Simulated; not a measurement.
# The I–V curve of a HfN/WSe2/NbC junction, part 2 of 3

What current flows through HfN/WSe2/NbC, and is the curve linear and symmetric? The lower electrode is HfN rock salt(111), the upper one NbC rock salt(111); the barrier is WSe2 3R layers (two layers in the relaxed core). In the first transport cell, after relaxation, the nearest pair of electrode and barrier is N–Se at 3.48 Å, at a slant, too long for a bond, at the lower face and Nb–Se at 2.64 Å, along the normal, at the upper one. A gap without bonds adds to the barrier. All share a net of side 3.3 Å, which strains the lower electrode by +3.0 %, the upper one by +3.7 % and the barrier by +0.0 %, against typed lattice constants near PBE's. The first steps treat the bulk electrodes alone.

PBE+D3(BJ) DFT, plane waves, PAW files (the session's first sound run).

So far. Step 4 (Relaxation): The largest force component on a free atom ends at 0.015 eV/Å. At one or more of this run's solves the program warned of density in the dipole ramp over its bound, where dipole, forces and levels can be off.

**5. Current under bias**

This step: PBE DFT, plane waves, PAW files; current against voltage, self-consistent between two reservoirs.

System of this step: HfN/WSe2/NbC. The cell holds 43 atoms: 9 N, 8 Hf, 6 Se, 3 W, 9 Nb and 8 C. Cell: a = 3.300 Å, b = 3.300 Å, c = 74.951 Å, α = 90.0°, β = 90.0°, γ = 120.0°. Regions: left electrode, 17 atoms (9 N and 8 Hf); barrier, 9 atoms (6 Se and 3 W); right electrode, 17 atoms (9 Nb and 8 C). Vacuum lies along c.

Under bias the potential drop changes the barrier, so density and potential are solved anew at each voltage between two reservoirs. The leads must hold the reservoirs as well as the screening charge.

Input file input.yaml:

```yaml
crystal:
  lattice:
    - [3.3, 0.0, 0.0]
    - [-1.65, 2.8578838325, 0.0]
    - [0.0, 0.0, 74.9512097226]
  atoms:
    - { symbol: "N", position: [0.0, 0.0, 0.0933940896] }
    - { symbol: Hf, position: [0.33333333, 0.66666667, 0.1103379877] }
    - { symbol: "N", position: [0.66666667, 0.33333333, 0.1272818858] }
    - { symbol: Hf, position: [0.0, 0.0, 0.1442257839] }
    - { symbol: "N", position: [0.33333333, 0.66666667, 0.161169682] }
    - { symbol: Hf, position: [0.66666667, 0.33333333, 0.1781135801] }
    - { symbol: "N", position: [0.0, 0.0, 0.1950574782] }
    - { symbol: Hf, position: [0.33333333, 0.66666667, 0.2120013763] }
    - { symbol: "N", position: [0.66666667, 0.33333333, 0.2289452744] }
    - { symbol: Hf, position: [0.0, 0.0, 0.2458891725] }
    - { symbol: "N", position: [0.33333333, 0.66666667, 0.2628330706] }
    - { symbol: Hf, position: [0.66666667, 0.33333333, 0.2797769687] }
    - { symbol: "N", position: [0.0, 0.0, 0.2967208668] }
    - { symbol: Hf, position: [0.33333333, 0.66666667, 0.3136647649] }
    - { symbol: "N", position: [0.66666667, 0.33333333, 0.330608663] }
    - { symbol: Hf, position: [0.0, 0.0, 0.3475525611] }
    - { symbol: "N", position: [0.33333333, 0.66666667, 0.3573633246] }
    - { symbol: Se, position: [0.66666667, 0.33333333, 0.3962398371] }
    - { symbol: W, position: [0.33333333, 0.66666667, 0.4186335644] }
    - { symbol: Se, position: [0.66666667, 0.33333333, 0.4409711826] }
    - { symbol: Se, position: [0.33333333, 0.66666667, 0.4809870711] }
    - { symbol: W, position: [0.0, 0.0, 0.5033205551] }
    - { symbol: Se, position: [0.33333333, 0.66666667, 0.5256581733] }
    - { symbol: Se, position: [0.0, 0.0, 0.5656740618] }
    - { symbol: W, position: [0.66666667, 0.33333333, 0.5880075458] }
    - { symbol: Se, position: [0.0, 0.0, 0.6106611025] }
    - { symbol: Nb, position: [0.0, 0.0, 0.6458502586] }
    - { symbol: C, position: [0.33333333, 0.66666667, 0.6582539544] }
    - { symbol: Nb, position: [0.66666667, 0.33333333, 0.6748107515] }
    - { symbol: C, position: [0.0, 0.0, 0.6913675485] }
    - { symbol: Nb, position: [0.33333333, 0.66666667, 0.7079243456] }
    - { symbol: C, position: [0.66666667, 0.33333333, 0.7244811427] }
    - { symbol: Nb, position: [0.0, 0.0, 0.7410379397] }
    - { symbol: C, position: [0.33333333, 0.66666667, 0.7575947368] }
    - { symbol: Nb, position: [0.66666667, 0.33333333, 0.7741515338] }
    - { symbol: C, position: [0.0, 0.0, 0.7907083309] }
    - { symbol: Nb, position: [0.33333333, 0.66666667, 0.807265128] }
    - { symbol: C, position: [0.66666667, 0.33333333, 0.823821925] }
    - { symbol: Nb, position: [0.0, 0.0, 0.8403787221] }
    - { symbol: C, position: [0.33333333, 0.66666667, 0.8569355192] }
    - { symbol: Nb, position: [0.66666667, 0.33333333, 0.8734923162] }
    - { symbol: C, position: [0.0, 0.0, 0.8900491133] }
    - { symbol: Nb, position: [0.33333333, 0.66666667, 0.9066059104] }
kpoints:
  mp_grid: { grid: [12, 12, 1] }
scf:
  occupations: { method: fermi_dirac, width: 0.1 }
  max_iter: 150
hamiltonian:
  xc: pbe
output:
  current_voltage:
    bias: [0.2, 0.5, -0.2, -0.5]
    kmesh: [18, 18]
    leads: [[7, 9], [34, 36]]
    electrode_ends: [16, 26]
  write_potential: true
  write_density: true
  volumetric_format: npy
  elf: true
```

The run is started by

```console
dft run input.yaml --threads 4 --pin off --max-ram 16384MiB --backend cpu --events-out ev --progress --plain --runs-dir out
```

It took 1.6 h on 4 threads of Arm Neoverse V1, shared host; peak memory 9 GiB.

Numbers from this step:

| Quantity | Value |
| --- | --- |
| free energy | -236208.8415 eV |
| Fermi energy | 13.72 eV |
| conductance at zero bias | 2.80e10 S/m² |

Checks by voltage:

| bias (V) | current density (ampere/m²) | current on every other mesh point (ampere) | drop across the junction (V) | electrons moved | electrons in bound states | misfit, lower lead (eV) | misfit, upper lead (eV) | iterations |
| --- | --- | --- | --- | --- | --- | --- | --- | --- |
| -0.5 | -1.57e10 | -1.27e-9 | -0.4951 | -0.001134 | 0.01228 | 0.03637 | 0.07055 | 16 |
| -0.2 | -6.21e9 | -5.49e-10 | -0.198 | -6.66e-4 | 0.007773 | 0.03852 | 0.07046 | 12 |
| 0 | 0 | 0 | 0 | 0 | 0 | 0.04042 | 0.07041 | 10 |
| 0.2 | 5.54e9 | 5.28e-10 | 0.1986 | 0.001275 | 0.01305 | 0.04057 | 0.07156 | 11 |
| 0.5 | 1.59e10 | 1.51e-9 | 0.4963 | 0.004696 | 0.03531 | 0.0409 | 0.0733 | 15 |

Cell area 9.431 Å^2. Table of current through one cell by bias:

| bias (V) | current through one cell (nA) |
| --- | --- |
| -0.500 | -1.48 |
| -0.200 | -0.585 |
| 0.000 | 0 |
| 0.200 | 0.523 |
| 0.500 | 1.50 |

Bias 0 V. Table of transmission and channels, zone mean by energy, zero at the mean Fermi level:

| energy (eV) | transmission | channels, left | channels, right |
| --- | --- | --- | --- |
| -0.259 | 3.8e-5 | 1.31 | 1.29 |
| -0.233 | 5.8e-5 | 1.35 | 1.29 |
| -0.207 | 8.2e-5 | 1.35 | 1.29 |
| -0.181 | 5.6e-5 | 1.35 | 1.33 |
| -0.155 | 3.3e-5 | 1.35 | 1.33 |
| -0.129 | 3.1e-5 | 1.35 | 1.33 |
| -0.103 | 3.7e-5 | 1.31 | 1.37 |
| -0.078 | 4.6e-5 | 1.35 | 1.39 |
| -0.052 | 7.7e-5 | 1.35 | 1.39 |
| -0.026 | 3.1e-5 | 1.35 | 1.37 |
| 0.000 | 3.0e-5 | 1.35 | 1.39 |
| 0.026 | 3.1e-5 | 1.39 | 1.39 |
| 0.052 | 3.2e-5 | 1.39 | 1.40 |
| 0.078 | 3.4e-5 | 1.39 | 1.44 |
| 0.103 | 3.5e-5 | 1.39 | 1.40 |
| 0.129 | 3.7e-5 | 1.44 | 1.40 |
| 0.155 | 3.9e-5 | 1.39 | 1.40 |
| 0.181 | 4.2e-5 | 1.39 | 1.44 |
| 0.207 | 4.5e-5 | 1.39 | 1.44 |
| 0.233 | 4.7e-5 | 1.43 | 1.46 |
| 0.259 | 4.9e-5 | 1.44 | 1.54 |

Bias 0.5 V. Transmission and channels, zone mean against energy, zero at the mean Fermi level:

| energy (eV) | transmission | channels, left | channels, right |
| --- | --- | --- | --- |
| -0.517 | 9.1e-5 | 0.954 | 1.26 |
| -0.491 | 1.7e-4 | 0.954 | 1.29 |
| -0.465 | 2.3e-4 | 0.954 | 1.29 |
| -0.439 | 1.5e-4 | 1.03 | 1.29 |
| -0.414 | 1.2e-4 | 1.05 | 1.33 |
| -0.388 | 1.6e-4 | 1.08 | 1.33 |
| -0.362 | 2.7e-4 | 1.09 | 1.33 |
| -0.310 | 3.5e-5 | 1.09 | 1.40 |
| -0.284 | 2.8e-5 | 1.13 | 1.39 |
| -0.259 | 2.6e-5 | 1.18 | 1.37 |
| -0.233 | 2.6e-5 | 1.18 | 1.42 |
| -0.207 | 2.9e-5 | 1.22 | 1.39 |
| -0.181 | 3.7e-5 | 1.22 | 1.44 |
| -0.155 | 2.9e-5 | 1.22 | 1.40 |
| -0.129 | 3.0e-5 | 1.22 | 1.40 |
| -0.103 | 3.0e-5 | 1.20 | 1.40 |
| -0.078 | 3.1e-5 | 1.20 | 1.40 |
| -0.052 | 3.3e-5 | 1.24 | 1.44 |
| -0.026 | 3.5e-5 | 1.29 | 1.44 |
| 0.000 | 4.0e-5 | 1.31 | 1.5 |
| 0.026 | 3.5e-5 | 1.35 | 1.54 |
| 0.052 | 3.6e-5 | 1.35 | 1.54 |
| 0.078 | 3.8e-5 | 1.35 | 1.56 |
| 0.103 | 3.9e-5 | 1.35 | 1.57 |
| 0.129 | 4.1e-5 | 1.31 | 1.57 |
| 0.155 | 4.5e-5 | 1.31 | 1.57 |
| 0.181 | 5.0e-5 | 1.35 | 1.61 |
| 0.207 | 5.5e-5 | 1.35 | 1.67 |
| 0.233 | 5.6e-5 | 1.35 | 1.65 |
| 0.259 | 5.2e-5 | 1.35 | 1.67 |
| 0.284 | 5.1e-5 | 1.39 | 1.62 |
| 0.310 | 5.1e-5 | 1.39 | 1.67 |
| 0.362 | 6.9e-5 | 1.39 | 1.71 |
| 0.388 | 8.4e-5 | 1.41 | 1.73 |
| 0.414 | 1.1e-4 | 1.39 | 1.73 |
| 0.439 | 1.5e-4 | 1.39 | 1.73 |
| 0.465 | 2.2e-4 | 1.39 | 1.69 |
| 0.491 | 2.9e-4 | 1.43 | 1.71 |
| 0.517 | 3.9e-4 | 1.46 | 1.71 |

Bias -0.5 V. Table of transmission and channels, zone mean by energy, zero at the mean Fermi level:

| energy (eV) | transmission | channels, left | channels, right |
| --- | --- | --- | --- |
| -0.517 | 6.6e-4 | 1.29 | 1.14 |
| -0.465 | 3.9e-5 | 1.35 | 1.17 |
| -0.414 | 4.4e-5 | 1.35 | 1.17 |
| -0.362 | 3.0e-5 | 1.31 | 1.17 |
| -0.310 | 1.1e-5 | 1.35 | 1.17 |
| -0.259 | 1.2e-5 | 1.35 | 1.23 |
| -0.233 | 2.1e-5 | 1.35 | 1.23 |
| -0.207 | 4.1e-5 | 1.39 | 1.24 |
| -0.181 | 1.3e-5 | 1.39 | 1.24 |
| -0.129 | 3.0e-5 | 1.39 | 1.24 |
| -0.078 | 2.5e-5 | 1.39 | 1.26 |
| -0.026 | 3.3e-5 | 1.43 | 1.26 |
| 0.000 | 5.0e-5 | 1.44 | 1.29 |
| 0.026 | 7.3e-5 | 1.46 | 1.29 |
| 0.078 | 3.8e-5 | 1.52 | 1.33 |
| 0.129 | 3.9e-5 | 1.52 | 1.33 |
| 0.181 | 4.3e-5 | 1.56 | 1.39 |
| 0.233 | 4.7e-5 | 1.52 | 1.37 |
| 0.259 | 5.1e-5 | 1.54 | 1.42 |
| 0.310 | 6.4e-5 | 1.56 | 1.44 |
| 0.362 | 7.5e-5 | 1.63 | 1.40 |
| 0.414 | 8.6e-5 | 1.69 | 1.40 |
| 0.465 | 9.9e-5 | 1.65 | 1.44 |
| 0.517 | 1.2e-4 | 1.65 | 1.54 |

The Hartree potential energy less that at 0 V, planar mean by z:

| z (Å) | 0.2 V (eV) | 0.5 V (eV) | -0.2 V (eV) | -0.5 V (eV) |
| --- | --- | --- | --- | --- |
| 5 | 0.0824 | 0.216 | -0.0795 | -0.194 |
| 10 | 0.106 | 0.274 | -0.103 | -0.253 |
| 15 | 0.106 | 0.274 | -0.101 | -0.249 |
| 20 | 0.106 | 0.274 | -0.101 | -0.249 |
| 25 | 0.102 | 0.260 | -0.100 | -0.249 |
| 30 | 0.0553 | 0.0862 | -0.0765 | -0.208 |
| 35 | 0.0146 | -0.00281 | -0.0307 | -0.0950 |
| 40 | -0.0183 | -0.0709 | 0.00757 | 0.00282 |
| 45 | -0.0855 | -0.208 | 0.0877 | 0.221 |
| 50 | -0.0937 | -0.225 | 0.0972 | 0.247 |
| 55 | -0.0932 | -0.223 | 0.0976 | 0.248 |
| 60 | -0.0930 | -0.222 | 0.0974 | 0.248 |
| 65 | -0.0936 | -0.225 | 0.0975 | 0.248 |
| 70 | -0.0899 | -0.215 | 0.0941 | 0.240 |

Electrostatic potential energy in the ca plane at fractional y = 0.000, with atoms of N and Hf and W and Se and Nb and C within 0.2 Å of it. With pseudopotentials it is smooth inside the atoms' cores, unlike the true potential.

Ten even steps from '0' (-36 eV) to '9' (18 eV), each cell a mean:
```
05899986312147999999999999999999999999972000
68888887532368999999999999999999999999985212
88777888876789999998888877888889999998888666
87667889988999999998788766788778999987788888
87666889999999999987778766787778999987789999
88767888888899999998888877888889999988888878
88888888654579999999999888899999999999887434
27888987421258999999999999999999999999973000
04899986223137999999999999999999999999972000
```
Columns run along c (16.0 Å, from fractional 0.30 to 0.51 of the cell; values clipped at the 3rd and 97th percentile), rows up along a (3.3 Å). Atoms in or near the plane, at fractional coordinates: Hf at (0.35, 0.00), W at (0.50, 0.00).

ELF in the ca plane at fractional y = 0.000, with atoms of N and Hf and W and Se and Nb and C within 0.2 Å of it. It is the smooth field of the valence electrons, not physical close to the nuclei.

Values, 5 rows by 16 columns, each cell a mean:
```
0.00 0.00 0.00 0.00 0.01 0.22 0.74 0.66 0.32 0.17 0.66 0.55 0.19 0.32 0.67 0.59
0.00 0.00 0.00 0.00 0.00 0.07 0.44 0.40 0.14 0.35 0.24 0.25 0.32 0.14 0.40 0.22
0.00 0.00 0.00 0.00 0.00 0.01 0.10 0.13 0.21 0.47 0.31 0.36 0.39 0.22 0.16 0.18
0.00 0.00 0.00 0.00 0.00 0.11 0.60 0.56 0.15 0.27 0.32 0.28 0.27 0.15 0.56 0.31
0.00 0.00 0.00 0.00 0.01 0.25 0.71 0.56 0.38 0.16 0.72 0.63 0.18 0.39 0.56 0.64
```
Columns run along c (16.0 Å, from fractional 0.00 to 0.21 of the cell), rows up along a (3.3 Å). Atoms in or near the plane, at fractional coordinates: N at (0.09, 0.00), Hf at (0.14, 0.00), N at (0.20, 0.00).

Valence density in the ca plane at fractional y = 0.000, with atoms of N and Hf and W and Se and Nb and C within 0.2 Å of it. It is the smooth field of the valence electrons, not physical close to the nuclei.

Ten steps, logarithmic in the rise over the least value, from '0' (0 e/Å³) to '9' (31 e/Å³), each cell a mean:
```
53100002589741000000000000000000000000114566
32100001356520000000000011000000000000112454
11111111122211000001111111111110000011111222
11222111111111000011221222212211000011211111
01222111111111000011222222222211000012211111
11111111111111000011111111111111000011111111
21111111244310000000111111111100000001112333
43100001478631000000000000000000000000113555
53200002699851000000000000000000000000124656
```
Columns run along c (16.0 Å, from fractional 0.30 to 0.51 of the cell), rows up along a (3.3 Å). Atoms in or near the plane, at fractional coordinates: Hf at (0.35, 0.00), W at (0.50, 0.00).

All 5 points reached self-consistency. On every other mesh point the currents change by up to 14 %. The leads' potential repeats within 73 meV, on the large side, so longer leads could move the currents.

(Part 2 of 3 ends here.)

[Logs are printed without paths, hosts, clocks, repeated set-up lines and the standing remarks that a program may print on its own settings, such as how far it seeks lower states.]

[Hosts, paths, dates, database ids (printed as entryN), source tags and the programs' standing remarks are cut or masked in the printed files.]
